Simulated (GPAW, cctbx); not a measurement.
# Bonding in BiRu2 as X-rays see it

Aim: compute the bonding part of the density of BiRu2, find which reflections carry it, and see how it biases an ordinary refinement.

The cell comes from substitution in a known structure type and wasn't matched to any measured phase. All numbers below are calculated.

## Step 1: Find the equilibrium geometry

The density hangs on the geometry, so cell and atoms are relaxed first, with the symmetry held. The cutoff is set higher than for the density because stress converges slowly with plane waves.

Settings: GPAW 26.7.0, PBE, 570 eV, 5×5×5 k-points, Fermi–Dirac width 0.1 eV, BFGS to 0.03 eV/Å.

```text
cell
1.0
     2.650500000    1.530266888    4.298666667
    -2.650500000    1.530266888    4.298666667
     0.000000000   -3.060533777    4.298666667
Bi Ru
2 4
Direct
0.626033340 0.626033340 0.626033340
0.373966660 0.373966660 0.373966660
0.000000000 0.500000000 0.000000000
0.500000000 0.000000000 0.000000000
0.000000000 0.000000000 0.500000000
0.000000000 0.000000000 0.000000000
```

```console
$ OMP_NUM_THREADS=1 mpirun -n 4 gpaw python run.py > gpaw.log
```

```text
BFGS:    0      -43.633365        0.759184
BFGS:    1      -43.656643        0.650495
BFGS:    2      -43.725218        0.037450
BFGS:    3      -43.725693        0.006138
cell  5.3448 5.3448 5.3448  60.33 60.33 60.33
volume 108.763 A^3, largest force 0.006 eV/A, largest stress 0.05 GPa
```

After 3 steps the volume has changed by +4.0 % and the energy by -0.092 eV; the largest stress left is 0.05 GPa. It took 82 s on 4 cores of Arm Neoverse V2 (shared host), peak memory 1 GiB.

Relaxed structure: R-3m (no. 166), a = 5.3712 Å, b = 5.3712 Å, c = 13.0595 Å, α = 90.00°, β = 90.00°, γ = 120.00°.

```csv
atom,mult.,x,y,z
Bi1,6,1/3,2/3,0.2920
Ru1,9,5/6,1/6,1/6
Ru2,3,0,0,0
```

## Step 2: The all-electron density

X-rays see the whole electron density, so the PAW density is rebuilt with its core regions. Subtracting spherical free atoms from the same code cancels the cores and leaves the deformation density Δρ, the part due to bonding.

Settings: PBE, 450 eV, 5×5×5 k-points, Fermi–Dirac width 0.1 eV; primitive cell of 6 atoms.

```console
$ OMP_NUM_THREADS=1 mpirun -n 4 gpaw python run.py > gpaw.log
```

```text
|iter:   1|       0s |  -44.955356 | +0.24 |       |
|iter:   2|       1s |  -44.697312 | -1.92 | -1.29 |
|iter:   3|       3s |  -43.620549 | -1.44 | -1.33 |
...
|iter:  11|      15s |  -43.405191c| -6.33 | -4.28c|
|iter:  12|      16s |  -43.405193c| -6.95 | -4.78c|
|iter:  13|      17s |  -43.405192c| -7.76c| -5.25c|
```

```text
grid (54, 54, 54)  electrons 342.000  moved by bonding 1.445 e
deformation density beyond 0.5 A of the nuclei: max 0.076, min -0.214 e/A^3
atom        x       y       z   Voronoi charge  moment
Bi1    0.6254  0.6254  0.6254      0.252       0.00
Bi2    0.3746  0.3746  0.3746      0.252       0.00
Ru3    0.0000  0.5000  0.0000     -0.127       0.00
Ru4    0.5000  1.0000  0.0000     -0.127       0.00
Ru5    0.0000  0.0000  0.5000     -0.127       0.00
Ru6    0.0000  0.0000  0.0000     -0.125       0.00
mean inner potential of superposed free atoms 28.377 V
total magnetic moment 0.000 muB
```

Deformation density in a plane through the shortest contact of the Ru atom at the origin, in 0.01 e/Å³ (clipped at ±99); x from -1.6 to 4.3 Å, y from 2.4 down to -2.4 Å:

```text
 -3  -3  -2   1   2  -1  -1   .   .  -1  -1   2   1  -1  -3  -3
 -2  -2  -1   1   2  -1  -6   .   .  -8  -1   2   1  -1  -2  -2
  0   0   0   2   3   4  -1  -9  -9  -2   3   3   2   1   0   0
  2   2   2   2   2   5   6   4   4   7   5   2   2   2   2   2
  3   3   1  -1  -3  -3   3   7   7   3  -3  -3  -1   1   3   3
  3   5  -2  -4   . -20  -4   5   5  -5 -19   .  -4  -2   5   3
  3   6  -5   .   .   .  -8   5   4  -9   .   .   .  -5   6   3
  4   6  -2 -18   .  -1  -3   4   4  -3  -2   . -18  -3   6   4
  7   7   4  -2  -4  -1   0   3   3   0  -1  -4  -2   4   7   7
  4   3   6   6   3   2   2   2   2   2   2   3   6   6   4   4
 -8  -9  -3   3   4   2   1   0   0   1   2   4   3  -3  -9  -8
  .   . -10  -1   2   1  -1  -2  -2  -1   1   2  -1 -11   .   .
  .   .   0  -1   2   1  -1  -3  -3  -1   1   2  -1   0   .   .
```

Atoms in or within 0.15 Å of the plane: Ru (0.0, 0.0), Ru (1.4, 2.3), Ru (-1.4, -2.3), Ru (4.0, -2.3), Ru (2.7, 0.0) Å. Dots mark points within about 0.45 Å of a nucleus; large values next to them are atomic features.

Ru gains most (-0.13 e) and Bi loses most (+0.25 e), in averages over each element's sites, as electronegativity suggests. Along the shortest contact from the Ru atom at the map's origin, Ru–Ru at 2.67 Å, Δρ is +0.07 e/Å³ at the midpoint: a modest build-up. At the midpoints of other shortest contacts it is +0.01 (Bi–Ru, 3.13 Å) and -0.03 (Bi–Bi, 3.27 Å) e/Å³. Point values carry grid noise of about 0.01 e/Å³. The run needed 13 iterations, 25 s.

## Step 3: Structure factors

The Fourier components of Δρ, added to those of the free atoms, give the static X-ray structure factors; the Mott–Bethe relation turns them into the Fourier components V of the potential that fast electrons feel.

```text
static structure factors of the conventional cell: F in electrons, V (Mott-Bethe) in volts
   h  k  l      d  |F| table  |F| free   |F| DFT   change   |V| free  |V| DFT  change %
   1  0  1  4.3819    87.265    87.156    86.465   -0.692     0.036    0.223    517.9
   0  0  3  4.3532    90.410    90.303    89.602   -0.701     0.099    0.285    189.0
   1  0 -2  3.7886     2.193     2.191     2.198    0.007     0.042    0.040     -3.2
   1  1  0  2.6856   428.063   427.874   427.529   -0.345     7.105    7.140      0.5
   1  0  4  2.6723   427.584   427.397   427.045   -0.352     7.080    7.116      0.5
   2  0 -1  2.2898   495.181   494.814   493.874   -0.940     8.873    8.943      0.8
   1  1  3  2.2856   497.716   497.350   496.392   -0.958     8.904    8.974      0.8
   1  0 -5  2.2774   491.561   491.200   490.243   -0.957     8.792    8.862      0.8
   2  0  2  2.1910   400.263   399.787   397.592   -2.195     8.484    8.632      1.7
   0  0  6  2.1766   407.121   406.654   404.418   -2.236     8.555    8.703      1.7
   2  0 -4  1.8943    11.138    11.292    13.231    1.939     2.083    2.180      4.7
   2  1  1  1.7424    85.330    85.328    85.915    0.587     0.084    0.059    -29.9
   2  0  5  1.7370    82.700    82.696    83.276    0.580     0.050    0.025    -49.3
   1  0  7  1.7316    90.417    90.409    90.985    0.575     0.152    0.128    -15.9
```

The largest X-ray change is -2.24 e on 006, 0.5 % of |F|. For electrons V goes as (Z − F)/g², so a change of F counts against Z − F, which is small at low angle and wherever the atoms' terms cancel: |V| of 107 moves by -15.9 % (0.15 to 0.13 V) against +0.6 % in |F|. The tabulated Hartree–Fock atoms differ from the free DFT atoms by up to 0.48 e, so the choice of reference atom matters too.

## Step 4: Convergence

Cutoff and k-mesh: one is changed at a time, to find what the result needs.

| run | ΔF 006 (e) | ΔF 202 (e) | ΔF 2 0 -4 (e) | q(Ru) (e) | moved (e) | time |
| --- | --- | --- | --- | --- | --- | --- |
| 450 eV 5×5×5 | -2.236 | -2.195 | +1.939 | -0.127 | 1.445 | 25 s |
| 250 eV 5×5×5 | -2.384 | -2.338 | +1.986 | -0.118 | 1.620 | 10 s |
| 350 eV 5×5×5 | -2.263 | -2.221 | +1.939 | -0.124 | 1.469 | 17 s |
| 750 eV 5×5×5 | -2.238 | -2.202 | +1.943 | -0.125 | 1.463 | 49 s |
| 450 eV 2×2×2 | -2.089 | -2.037 | +1.878 | -0.131 | 1.409 | 11 s |
| 450 eV 3×3×3 | -2.219 | -2.186 | +1.997 | -0.130 | 1.470 | 13 s |

Within 0.04 e of the base on all three: 350 eV 5×5×5 and 750 eV 5×5×5. The largest error, 0.158 e, comes with 450 eV 2×2×2. The moved charge is off by up to 12 % among these runs. Times are from shared hosts.

## Step 5: Refining ordinary atoms against data with bonding

Routine crystallography fits spherical atoms. To see the bias, intensities are simulated from tabulated atoms plus the DFT change ΔF, so that bonding alone can misfit (3688 reflections of the full sphere, merged to the counts below, to 0.5 Å, 1 % proportional noise plus counting noise, assumed isotropic U as listed, Δρ smeared by the mean U) and refined with cctbx over different ranges.

```csv
range,data,R1,GooF,U Bi1 (true 0.0062),U Ru1 (true 0.008),U Ru2 (true 0.008),largest shift (Å),"Δρ max, min (e/Å³)"
all data,377,0.0033,1.00,0.0062,0.0080,0.0080,0.0001,"0.65, -0.37"
"low resolution, d > 0.84",88,0.0026,1.06,0.0062,0.0080,0.0081,0.0001,"0.19, -0.17"
"high order, d < 0.75",256,0.0036,0.98,0.0062,0.0080,0.0080,0.0001,"0.58, -0.24"
"occupancies free, d > 0.7",149,0.0029,1.07,0.0062,0.0079,0.0079,0.0001,"0.26, -0.23"
```

With all data GooF is 1.00, so at this noise the bonding hardly shows; the top residual peak lies 1.53 Å from Ru and 1.68 Å from Ru, between them. No U is off by more than 3 s.u. at low resolution. With Bi1 held at 1 and the scale free, the other occupancies refine to Ru1 0.999(0.001) and Ru2 0.997(0.002), within three s.u. of full.

## Step 6: Answer

Bonding moves 1.45 e in the primitive cell of BiRu2 and changes the structure factors of the conventional cell in the table above by at most 2.24 e (006, 0.5 %), and among reflections above 2 % of the strongest by up to 17.2 % (2 0 -4). The shortest bond, Ru–Ru, has Δρ = +0.07 e/Å³ at its midpoint. Within 0.04 e of the base on all three: 350 eV 5×5×5 and 750 eV 5×5×5. The largest error, 0.158 e, comes with 450 eV 2×2×2. The moved charge is off by up to 12 % among these runs. With all data GooF is 1.00, so at this noise the bonding hardly shows. Limits: static density, frozen cores, no spin–orbit coupling.

[Outputs are excerpts: Python notices, other lines and further rows are left out; steps that failed or that the build refused (PBEsol, TPSS) are not shown.]

[Logs are printed without paths, hosts, clocks, repeated set-up lines and the standing remarks that a program may print on its own settings, such as how far it seeks lower states.]
